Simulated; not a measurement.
# NbB2/AlN/Cd: conductance for both polarities, part 4 of 6

Wanted: the change of resistance of NbB2/AlN/Cd with the barrier's polarity. The lower electrode is NbB2 AlB2(0001), the upper one Cd hcp(0001); the barrier is AlN wurtzite(0001) (whole bilayers). In the first transport cell, after relaxation, the nearest pair of electrode and barrier is Nb–N at 2.61 Å, at a slant, at the lower face and Cd–Al at 3.12 Å, at a slant, at the upper one. All share a net of side 3.12 Å, which strains the lower electrode by +0.3 %, the upper one by +3.0 % and the barrier by -0.3 %, against typed lattice constants near PBE's. The first steps treat the bulk electrodes alone.

PBE DFT, plane waves, PAW files (the session's first sound run).

So far, transmission at the Fermi level (a spin, zone mean): step 5 (T(E) of the junction, polarity N face on the lower …) 7.7e-4. Also channels of the lower lead: step 5 1.33.

## 6. Conductance on a fine mesh, polarity N face on the lower electrode, gap between the electrodes 12.69 Å

Level of this step: PBE DFT, plane waves, PAW files; ballistic transmission by layer matching between semi-infinite leads.

The conductance needs T(E) within ten thermal energies of the Fermi level, on steps under 1.5 kT, and a finer mesh (30×30), since the current can rest on few wavevectors.

The input, input.yaml:

```yaml
crystal:
  lattice:
    - [3.12, 0.0, 0.0]
    - [-1.56, 2.7019992598, 0.0]
    - [0.0, 0.0, 69.7988720238]
  atoms:
    - { symbol: Nb, position: [0.0, 0.0, 0.1002881536] }
    - { symbol: B, position: [0.33333333, 0.66666667, 0.1240770769] }
    - { symbol: B, position: [0.66666667, 0.33333333, 0.1240770769] }
    - { symbol: Nb, position: [0.0, 0.0, 0.1478660002] }
    - { symbol: B, position: [0.33333333, 0.66666667, 0.1716549235] }
    - { symbol: B, position: [0.66666667, 0.33333333, 0.1716549235] }
    - { symbol: Nb, position: [0.0, 0.0, 0.1954438468] }
    - { symbol: B, position: [0.33333333, 0.66666667, 0.2192327701] }
    - { symbol: B, position: [0.66666667, 0.33333333, 0.2192327701] }
    - { symbol: Nb, position: [0.0, 0.0, 0.2430216934] }
    - { symbol: B, position: [0.33333333, 0.66666667, 0.2668106167] }
    - { symbol: B, position: [0.66666667, 0.33333333, 0.2668106167] }
    - { symbol: Nb, position: [0.0, 0.0, 0.29059954] }
    - { symbol: B, position: [0.33333333, 0.66666667, 0.3143884633] }
    - { symbol: B, position: [0.66666667, 0.33333333, 0.3143884633] }
    - { symbol: Nb, position: [0.0, 0.0, 0.3362167647] }
    - { symbol: "N", position: [0.33333333, 0.66666667, 0.3633078838] }
    - { symbol: Al, position: [0.66666667, 0.33333333, 0.3724264733] }
    - { symbol: "N", position: [0.66666667, 0.33333333, 0.3996866958] }
    - { symbol: Al, position: [0.33333333, 0.66666667, 0.4084685385] }
    - { symbol: "N", position: [0.33333333, 0.66666667, 0.4357395548] }
    - { symbol: Al, position: [0.66666667, 0.33333333, 0.4445631389] }
    - { symbol: "N", position: [0.66666667, 0.33333333, 0.4719186543] }
    - { symbol: Al, position: [0.33333333, 0.66666667, 0.4813963396] }
    - { symbol: Cd, position: [0.66666667, 0.33333333, 0.5179722478] }
    - { symbol: Cd, position: [0.33333333, 0.66666667, 0.5550661606] }
    - { symbol: Cd, position: [0.66666667, 0.33333333, 0.5933601257] }
    - { symbol: Cd, position: [0.33333333, 0.66666667, 0.6316540908] }
    - { symbol: Cd, position: [0.66666667, 0.33333333, 0.6699480559] }
    - { symbol: Cd, position: [0.33333333, 0.66666667, 0.7082420209] }
    - { symbol: Cd, position: [0.66666667, 0.33333333, 0.746535986] }
    - { symbol: Cd, position: [0.33333333, 0.66666667, 0.7848299511] }
    - { symbol: Cd, position: [0.66666667, 0.33333333, 0.8231239162] }
    - { symbol: Cd, position: [0.33333333, 0.66666667, 0.8614178813] }
    - { symbol: Cd, position: [0.66666667, 0.33333333, 0.8997118464] }
kpoints:
  mp_grid: { grid: [12, 12, 1] }
scf:
  occupations: { method: fermi_dirac, width: 0.1 }
  max_iter: 150
hamiltonian:
  xc: pbe
output:
  transmission:
    kmesh: [30, 30]
    e_range: [-0.26, 0.27]
    de: 0.0375
    leads: [[6, 9], [29, 31]]
```

On the command line:

```
$ dft run input.yaml --threads 4 --pin off --max-ram 10240MiB --backend cpu --events-out ev --progress --plain --runs-dir out
```

Numbers of over 12 decimals in the logs are rounded to 6 here.

The log of the run:

```text
[...]
Crystal: 35 atoms, lattice volume = 588.421 Å³
Basis set: ecut = 420 eV, 11429 PW (Γ)
Bands: 216, of which v1, the nominal top of the filled ones, is band 180 counted from 1 (179 counted from 0)
Symmetry: 6 space group operations
[...]
k-points: 19 of 144 (time reversal used)
[...]
SCF iter   1: F=—  HF=-123377.250587 eV  |F-HF|=—  |Δ(HF+E_count)|=         —  Δρ=9.37e-3  dr2=1.90e2  ethr=1.77e-3  ⟨swp⟩=9.7  Hψ=18332  notcnv=0  defer=74
[...]
SCF iter  10: F=-123376.769463 eV  HF=-123376.769463 eV  |F-HF|=4.39e-8  |Δ(HF+E_count)|=   1.45e-8  Δρ=1.25e-6  dr2=5.70e-8  ethr=2.78e-11  ⟨swp⟩=15.7  Hψ=15822  notcnv=0
SCF 1 converged in 10 iterations: F = -123376.769463 eV  dr2 = 5.70e-8
[...]
transmission: 480 of 4732 steps passed
transmission: 948 of 4732 steps passed
[...]
transmission: 4732 of 4732 steps passed
SCF converged after 10 iterations
Free energy (F): -123376.769463 eV
[...]
Internal energy: -123376.384589 eV  (E = F + TS)
E sigma→0 (E₀):  -123376.577026 eV
Entropy (-TS):   -0.384874 eV (-10.996 meV/atom)
Fermi energy:    11.545876 eV
[...]
--- Band table (eV; the first three rows and the last of 19) ---
  k-point 0: bands = [... 176 lower, 10.2403, 10.2403, 10.5107, 10.6150, 10.6150, 10.8388, 10.8388, 11.0278, ... 32 higher]
  k-point 1: bands = [... 176 lower, 10.3759, 10.4010, 10.5238, 10.6646, 10.7942, 10.8263, 10.9778, 10.9953, ... 32 higher]
  k-point 2: bands = [... 176 lower, 10.1080, 10.5777, 10.9188, 10.9830, 11.0414, 11.1190, 11.2368, 11.4088, ... 32 higher]
  k-point 18: bands = [... 176 lower, 11.6193, 11.7385, 11.7808, 11.8270, 11.8391, 12.0232, 12.1504, 12.1880, ... 32 higher]
--- Transmission ---
  basis      : 73 plane waves across, 52 finite elements along
  points     : 91, standing for a mesh of 30 x 30
  filling    : by the input's occupations and mesh, since the crystals that have channels conduct as metals do. If one of these is a semiconductor, that mesh has misplaced its level
[...]
filled         : 31.5 meV under the level at which it is neutral
    channels       : 1.318889e0 a spin
    conductance    : 1.2257e15 S/m² at 300 K; may be off by some 0.0 % by where its bands' edges are placed, 5.4 % from the k-mesh, 0.9 % from the distance to neutral
    slowest decay  : 0.0565 /Å at (0.3333, 0.3333)
[...]
filled         : 6.4 meV under the level at which it is neutral
    channels       : 9.344444e-1 a spin
[...]
slowest decay  : 0.0074 /Å at (0.2000, 0.1333)
  junction   : crystal 0 to crystal 1, 16.71 to 46.12 Å
    transmission   : 7.739150e-4 a spin
    conductance    : 6.5754e11 S/m² at 300 K (9.9493e11 on every other point, 6.6542e11 on every other energy)
    error estimate : 1.2 % from the energy spacing and 0.1 % from band edges of the leads and from resonances (wavevectors taken as independent; lower de), 35.4 % from the k-mesh, 26.9 % from the steps of its leads' Hamiltonians or their offsets (lay more layers), 4.0 % from the distance to neutral
    resistance     : 1.5198e0 Ω µm² beyond half of each lead's own
```

Elapsed: 3.6 min, on 4 threads of Arm Neoverse V2, shared host; peak memory 3.6 GiB.

Numbers from this step:

```yaml
transmission_at_the_fermi_level_a_spin_zone_mean: 7.74e-4
channels_of_the_lower_lead: 1.319
channels_of_the_upper_lead: 0.9344
ballistic_conductance_of_the_lower_lead: 1.23e15 S/m²
ballistic_conductance_of_the_upper_lead: 8.55e14 S/m²
junction_conductance: 6.58e11 S/m²
error_estimates_by_source_in_the_log_s_order: 1.2, 0.1, 35.4, 26.9, 4 %
resistance_area_product_beyond_the_leads: 1.520 Ω um²
```

One spin. The transmission, zone mean by energy, zero at the Fermi level:

| energy (eV) | transmission, zone mean |
| --- | --- |
| -0.260 | 5.9e-4 |
| -0.223 | 8.1e-4 |
| -0.185 | 5.3e-4 |
| -0.147 | 4.7e-4 |
| -0.110 | 5.1e-4 |
| -0.072 | 6.1e-4 |
| -0.035 | 6.4e-4 |
| 0.003 | 7.7e-4 |
| 0.040 | 7.3e-4 |
| 0.077 | 7.9e-4 |
| 0.115 | 8.4e-4 |
| 0.152 | 9.1e-4 |
| 0.190 | 0.00112 |
| 0.228 | 0.00116 |
| 0.265 | 0.00145 |

One spin. The open channels, zone mean by energy, zero at the Fermi level:

| energy (eV) | lower lead | upper lead |
| --- | --- | --- |
| -0.260 | 1.15 | 0.799 |
| -0.223 | 1.13 | 0.792 |
| -0.185 | 1.19 | 0.832 |
| -0.147 | 1.24 | 0.826 |
| -0.110 | 1.28 | 0.866 |
| -0.072 | 1.33 | 0.852 |
| -0.035 | 1.35 | 0.892 |
| 0.003 | 1.32 | 0.934 |
| 0.040 | 1.35 | 0.981 |
| 0.077 | 1.39 | 0.961 |
| 0.115 | 1.38 | 0.921 |
| 0.152 | 1.44 | 0.908 |
| 0.190 | 1.47 | 0.954 |
| 0.228 | 1.45 | 0.981 |
| 0.265 | 1.54 | 0.981 |

Transmission over k1 and k2. At 0.0025 eV from the Fermi level.

Ten even steps from '_' (0.00 × 1e-3) to '@' (9.70 × 1e-3), each cell a mean:
```
____________..______....____________....__--______--__....__
____________..________..____________....______..::::______..
________________________________________________::..________
::..__________________________________..----....::__..::..--
____..________________________________..________::..__--____
______________________..__..______________________::____..__
..____________________%%__%%______________________==______::
......____________@@______________@@____________::..__......
__________________--____..::::::__..__::________________....
__________________##____::--::----..__##____________________
________________________..==::..::--..______________________
______________________--__::--::::--::____==________________
______________________**____..::----::____**________________
__......____::____________@@__..__________@@____________..__
::..______==______________________==__==____________________
__....____--______________________++__++____________________
______::__....______________________________________________
......--..__--..__::::..________________________________....
....______....____....______________________________________
__..______..--..______..________________________..__________
____..____--____..::__....____________..________..__________
______..__==______..--__________________--________--________
```
Columns: k1 (b1) from -0.5 to 0.467; rows upwards: k2 (b2) from -0.5 to 0.467.

G = 6.6e11 S/m² (1/G = 1.52 Ω µm²). The largest error estimate is 35 %, from the mesh across the current. In the worse lead the potential repeats within 32 meV, which the program flags as too much for a lead, so G carries that doubt. By hand, Landauer's formula with T at one energy: G = (e²/h) ΣT / A = 3.874e-5 S × 0.00155 / 8.430 Å² = 7.1e11 S/m², with T summed over both spins. The printed value averages T over the Fermi window and is 0.92 times this.

## 7. Relaxing the interfaces, box 41 Å, polarity Al face on the lower electrode

This step: PBE DFT, plane waves, PAW files.

System of this step: NbB2/AlN/Cd. The cell holds 18 atoms: 4 B, 2 Nb, 4 Al, 4 N and 4 Cd. Cell: a = 3.120 Å, b = 3.120 Å, c = 41.017 Å, α = 90.0°, β = 90.0°, γ = 120.0°. Vacuum lies along c.

The new interface needs a relaxation of its own, since bond lengths at the faces set the dipole and the overlap. A short slab in vacuum serves: only the barrier and the layers next to it are taken over, and later cells can add or drop layers in the barrier's middle. The dipole correction removes the field that unlike faces would set up across the vacuum.

The input, input.yaml:

```yaml
crystal:
  lattice:
    - [3.12, 0.0, 0.0]
    - [-1.56, 2.7019992598, 0.0]
    - [0.0, 0.0, 41.0172636505]
  atoms:
    - { symbol: B, position: [0.33333333, 0.66666667, 0.1950398268] }
    - { symbol: B, position: [0.66666667, 0.33333333, 0.1950398268] }
    - { symbol: Nb, position: [0.0, 0.0, 0.2354194992] }
    - { symbol: B, position: [0.33333333, 0.66666667, 0.2757991715] }
    - { symbol: B, position: [0.66666667, 0.33333333, 0.2757991715] }
    - { symbol: Nb, position: [0.0, 0.0, 0.3161788438] }
    - { symbol: Al, position: [0.33333333, 0.66666667, 0.3715874068] }
    - { symbol: "N", position: [0.66666667, 0.33333333, 0.3860614285] }
    - { symbol: Al, position: [0.66666667, 0.33333333, 0.4329180075] }
    - { symbol: "N", position: [0.33333333, 0.66666667, 0.4473920292] }
    - { symbol: Al, position: [0.33333333, 0.66666667, 0.4942486082] }
    - { symbol: "N", position: [0.66666667, 0.33333333, 0.5087226299] }
    - { symbol: Al, position: [0.66666667, 0.33333333, 0.5555792089] }
    - { symbol: "N", position: [0.33333333, 0.66666667, 0.5700532306] }
    - { symbol: Cd, position: [0.66666667, 0.33333333, 0.6008454425] }
    - { symbol: Cd, position: [0.33333333, 0.66666667, 0.668883686] }
    - { symbol: Cd, position: [0.66666667, 0.33333333, 0.7369219296] }
    - { symbol: Cd, position: [0.33333333, 0.66666667, 0.8049601732] }
kpoints:
  mp_grid: { grid: [8, 8, 1] }
scf:
  occupations: { method: fermi_dirac, width: 0.1 }
  max_iter: 150
hamiltonian:
  xc: pbe
efield:
  axis: 3
  dipole_correction: true
relax:
  f_tol: 0.04
  max_steps: 90
output:
  forces: true
```

The log of the run:

```text
[...]
Crystal: 18 atoms, lattice volume = 345.785 Å³
Basis set: ecut = 420 eV, 6701 PW (Γ), exchange–correlation on 48×48×576 points (8 copies of the dense FFT grid, shifted against one another)
Bands: 93, of which v1, the nominal top of the filled ones, is band 75 counted from 1 (74 counted from 0)
Symmetry: 6 space group operations
[...]
k-points: 10 of 64 (time reversal used)
[...]
SCF iter   1: F=—  HF=-46437.404000 eV  |F-HF|=—  |Δ(HF+E_count)|=         —  Δρ=7.89e-3  dr2=1.55e1  ethr=1.77e-3  p=0.092 e·Å  D=4.80e-2 V/Å  ΔV_dip=-1.97 eV  dr2_dipole=1.37e0  V_vac-E_F(+/−)=3.50/5.47 eV  ⟨swp⟩=10.8  Hψ=4823  notcnv=0  defer=20
[...]
SCF iter   8: F=-46437.033571 eV  HF=-46437.033583 eV  |F-HF|=1.19e-5  |Δ(HF+E_count)|=   1.42e-7  Δρ=1.87e-5  dr2=8.04e-6  ethr=2.67e-8  p=0.106 e·Å  D=5.53e-2 V/Å  ΔV_dip=-2.27 eV  dr2_dipole=4.72e-6  V_vac-E_F(+/−)=3.88/6.15 eV  ⟨swp⟩=4.0  Hψ=2780  notcnv=0
SCF 1 converged in 8 iterations: F = -46437.033571 eV  dr2 = 8.04e-6
[...]
relax step   1: F+E_penalty+E_count = -46437.03357112 eV  Δ(F+E_penalty+E_count) = +0.000e0 eV  max|allowed force component| = 1.857e1 eV/Å  Δτ_max = 0.0000 Å  (8 SCF iters, dr2 threshold 4.00e-5 eV, accepted)
[...]
SCF iter   6: F=-46440.747200 eV  HF=-46440.747209 eV  |F-HF|=9.01e-6  |Δ(HF+E_count)|=   5.84e-5  Δρ=5.39e-5  dr2=1.53e-5  ethr=6.67e-8  p=0.110 e·Å  D=5.78e-2 V/Å  ΔV_dip=-2.37 eV  dr2_dipole=7.87e-7  V_vac-E_F(+/−)=3.83/6.20 eV  ⟨swp⟩=3.2  Hψ=3607  notcnv=0
SCF 2 converged in 6 iterations: F = -46440.747200 eV  dr2 = 1.53e-5
[...]
relax step   2: F+E_penalty+E_count = -46440.74720033 eV  Δ(F+E_penalty+E_count) = -3.714e0 eV  max|allowed force component| = 7.666e0 eV/Å  Δτ_max = 0.1988 Å  (6 SCF iters, dr2 threshold 1.00e-4 eV, accepted)
[...]
SCF iter   6: F=-46442.116412 eV  HF=-46442.116421 eV  |F-HF|=8.89e-6  |Δ(HF+E_count)|=   4.98e-6  Δρ=4.90e-5  dr2=1.17e-5  ethr=3.81e-8  p=0.113 e·Å  D=5.89e-2 V/Å  ΔV_dip=-2.42 eV  dr2_dipole=8.89e-7  V_vac-E_F(+/−)=3.82/6.24 eV  ⟨swp⟩=4.5  Hψ=2955  notcnv=0
SCF 3 converged in 6 iterations: F = -46442.116412 eV  dr2 = 1.17e-5
relax step   3: F+E_penalty+E_count = -46442.11641227 eV  Δ(F+E_penalty+E_count) = -1.369e0 eV  max|allowed force component| = 3.173e0 eV/Å  Δτ_max = 0.1946 Å  (6 SCF iters, dr2 threshold 1.00e-4 eV, accepted)
[... from here on, the SCF cycles and remarks between the steps are left out ...]
relax step   4: F+E_penalty+E_count = -46442.59935690 eV  Δ(F+E_penalty+E_count) = -4.829e-1 eV  max|allowed force component| = 8.559e-1 eV/Å  Δτ_max = 0.1947 Å  (5 SCF iters, dr2 threshold 1.00e-4 eV, accepted)
relax step   5: F+E_penalty+E_count = -46442.75586100 eV  Δ(F+E_penalty+E_count) = -1.565e-1 eV  max|allowed force component| = 6.096e-1 eV/Å  Δτ_max = 0.2000 Å  (6 SCF iters, dr2 threshold 5.33e-5 eV, accepted)
relax step   6: F+E_penalty+E_count = -46442.86031521 eV  Δ(F+E_penalty+E_count) = -1.045e-1 eV  max|allowed force component| = 3.425e-1 eV/Å  Δτ_max = 0.2000 Å  (6 SCF iters, dr2 threshold 2.70e-5 eV, accepted)
relax step   7: F+E_penalty+E_count = -46442.88152248 eV  Δ(F+E_penalty+E_count) = -2.121e-2 eV  max|allowed force component| = 2.759e-1 eV/Å  Δτ_max = 0.1880 Å  (6 SCF iters, dr2 threshold 3.70e-5 eV, accepted)
relax step   8: F+E_penalty+E_count = -46442.88213702 eV  Δ(F+E_penalty+E_count) = -6.145e-4 eV  max|allowed force component| = 3.502e-1 eV/Å  Δτ_max = 0.1253 Å  (6 SCF iters, dr2 threshold 2.40e-5 eV, accepted)
relax step   9: F+E_penalty+E_count = -46442.88755482 eV  Δ(F+E_penalty+E_count) = -5.418e-3 eV  max|allowed force component| = 1.853e-1 eV/Å  Δτ_max = 0.0367 Å  (5 SCF iters, dr2 threshold 7.96e-5 eV, accepted)
relax step  10: F+E_penalty+E_count = -46442.88976935 eV  Δ(F+E_penalty+E_count) = -2.215e-3 eV  max|allowed force component| = 1.957e-2 eV/Å  Δτ_max = 0.0144 Å  (5 SCF iters, dr2 threshold 9.61e-6 eV, accepted)
[...]
SCF iter   4: F=-46442.889772 eV  HF=-46442.889772 eV  |F-HF|=2.53e-8  |Δ(HF+E_count)|=   1.20e-8  Δρ=1.35e-6  dr2=2.66e-8  ethr=6.67e-11  p=0.111 e·Å  D=5.82e-2 V/Å  ΔV_dip=-2.39 eV  dr2_dipole=1.01e-8  V_vac-E_F(+/−)=3.82/6.21 eV  ⟨swp⟩=5.0  Hψ=2978  notcnv=0
[...]
SCF 11 converged in 4 iterations: F = -46442.889772 eV  dr2 = 2.66e-8
relax step  11: F+E_penalty+E_count = -46442.88977222 eV  Δ(F+E_penalty+E_count) = -2.866e-6 eV  max|allowed force component| = 1.905e-2 eV/Å  Δτ_max = 0.0000 Å  (4 SCF iters, accepted)
SCF converged after 4 iterations
Free energy (F): -46442.889772 eV
[...]
Internal energy: -46442.742623 eV  (E = F + TS)
E sigma→0 (E₀):  -46442.816197 eV
Entropy (-TS):   -0.147150 eV (-8.175 meV/atom)
Fermi energy:    6.812353 eV
Dipole field:    D = 0.058322 V/Å  (p = 0.111450 e·Å, saw-weighted, corrected)
Work function:   Φ+ = 3.8200 eV   Φ− = 6.2127 eV
[...]
Vacuum region:   at the solve's end the planar-averaged density reaches 2.12e-5 e/Å³ inside the ramp window [0.9256, 0.0744] (bound 1e-5 e/Å³)
[...]
--- Forces (eV/Å), atoms counted from 1 ---
  atom   1  B      0.00000000     0.00000000    -0.00098924
  atom   2  B      0.00000000    -0.00000000    -0.00014554
  atom   3  Nb     0.00000000    -0.00000000     0.00024224
  atom   4  B      0.00000000     0.00000000    -0.00225070
  atom   5  B     -0.00000000    -0.00000000    -0.00116382
  atom   6  Nb     0.00000000    -0.00000000     0.00289616
  atom   7  Al     0.00000000     0.00000000    -0.00163412
  atom   8  N      0.00000000     0.00000000     0.00406039
  atom   9  Al     0.00000000    -0.00000000    -0.00633711
  atom  10  N      0.00000000     0.00000000     0.00707974
  atom  11  Al     0.00000000     0.00000000    -0.01255826
  atom  12  N      0.00000000     0.00000000     0.00614731
  atom  13  Al     0.00000000    -0.00000000    -0.01552757
  atom  14  N      0.00000000     0.00000000     0.01905018
  atom  15  Cd     0.00000000     0.00000000     0.00019119
  atom  16  Cd     0.00000000    -0.00000000    -0.00108323
  atom  17  Cd     0.00000000     0.00000000     0.00158315
  atom  18  Cd     0.00000000    -0.00000000     0.00051762
  max |Σ_I F_I| component: 7.84e-5 eV/Å
--- Relaxed structure (11 steps of the walk, 11 accepted, 0 SCFs on fresh bases) ---
  F+E_penalty+E_count = -46442.88977222 eV   max|allowed force component| = 1.905e-2 eV/Å
  atoms:
    - { symbol: B, position: [0.333333, 0.666667, 0.187531] }
    - { symbol: B, position: [0.666667, 0.333333, 0.187460] }
    - { symbol: Nb, position: [-1.0178140764223798e-17, -4.55999510840423e-18, 0.227303] }
    - { symbol: B, position: [0.333333, 0.666667, 0.267437] }
    - { symbol: B, position: [0.666667, 0.333333, 0.267352] }
    - { symbol: Nb, position: [-1.461764984611288e-17, -6.54897719914998e-18, 0.304521] }
    - { symbol: Al, position: [0.333333, 0.666667, 0.368908] }
    - { symbol: N, position: [0.666667, 0.333333, 0.384320] }
    - { symbol: Al, position: [0.666667, 0.333333, 0.431545] }
    - { symbol: N, position: [0.333333, 0.666667, 0.445468] }
    - { symbol: Al, position: [0.333333, 0.666667, 0.492625] }
    - { symbol: N, position: [0.666667, 0.333333, 0.506311] }
    - { symbol: Al, position: [0.666667, 0.333333, 0.553514] }
    - { symbol: N, position: [0.333333, 0.666667, 0.567470] }
    - { symbol: Cd, position: [0.666667, 0.333333, 0.623011] }
    - { symbol: Cd, position: [0.333333, 0.666667, 0.687372] }
    - { symbol: Cd, position: [0.666667, 0.333333, 0.750771] }
    - { symbol: Cd, position: [0.333333, 0.666667, 0.818532] }
```

It took 61 s on 4 threads; peak memory 1 GiB.

The steps of the relaxation:

| step | energy less that of the first step (eV) | largest force component (eV/Å) |
| --- | --- | --- |
| 1 | 0.0000 | 18.5676 |
| 2 | -3.7136 | 7.6663 |
| 3 | -5.0828 | 3.1731 |
| 4 | -5.5658 | 0.8559 |
| 5 | -5.7223 | 0.6096 |
| 6 | -5.8267 | 0.3425 |
| 7 | -5.8480 | 0.2759 |
| 8 | -5.8486 | 0.3502 |
| 9 | -5.8540 | 0.1853 |
| 10 | -5.8562 | 0.0196 |
| 11 | -5.8562 | 0.0190 |

The run keeps the 6 symmetry operations that it works with, so distortions that break them were not tested.

The atoms that moved most (Å):

| atom | dx | dy | dz | length |
| --- | --- | --- | --- | --- |
| Cd15 | 0.000 | 0.000 | 0.909 | 0.909 |
| Cd16 | 0.000 | 0.000 | 0.758 | 0.758 |
| Cd17 | 0.000 | 0.000 | 0.568 | 0.568 |
| Cd18 | 0.000 | 0.000 | 0.557 | 0.557 |
| Nb6 | 0.000 | 0.000 | -0.478 | 0.478 |
| B5 | 0.000 | 0.000 | -0.346 | 0.346 |
| B4 | 0.000 | 0.000 | -0.343 | 0.343 |
| Nb3 | 0.000 | 0.000 | -0.333 | 0.333 |

This step gave:

| Property | Result |
| --- | --- |
| free energy | -46442.8898 eV |
| Fermi energy | 6.812 eV |

The largest force component on a free atom ends at 0.019 eV/Å. At one or more of this run's solves the program warned of density in the dipole ramp over its bound, where dipole, forces and levels can be off.

(Part 4 of 6 ends here.)

[Logs are printed without paths, hosts, clocks, repeated set-up lines and the standing remarks that a program may print on its own settings, such as how far it seeks lower states.]

[Hosts, paths, dates, database ids (printed as entryN), source tags and the programs' standing remarks are cut or masked in the printed files.]
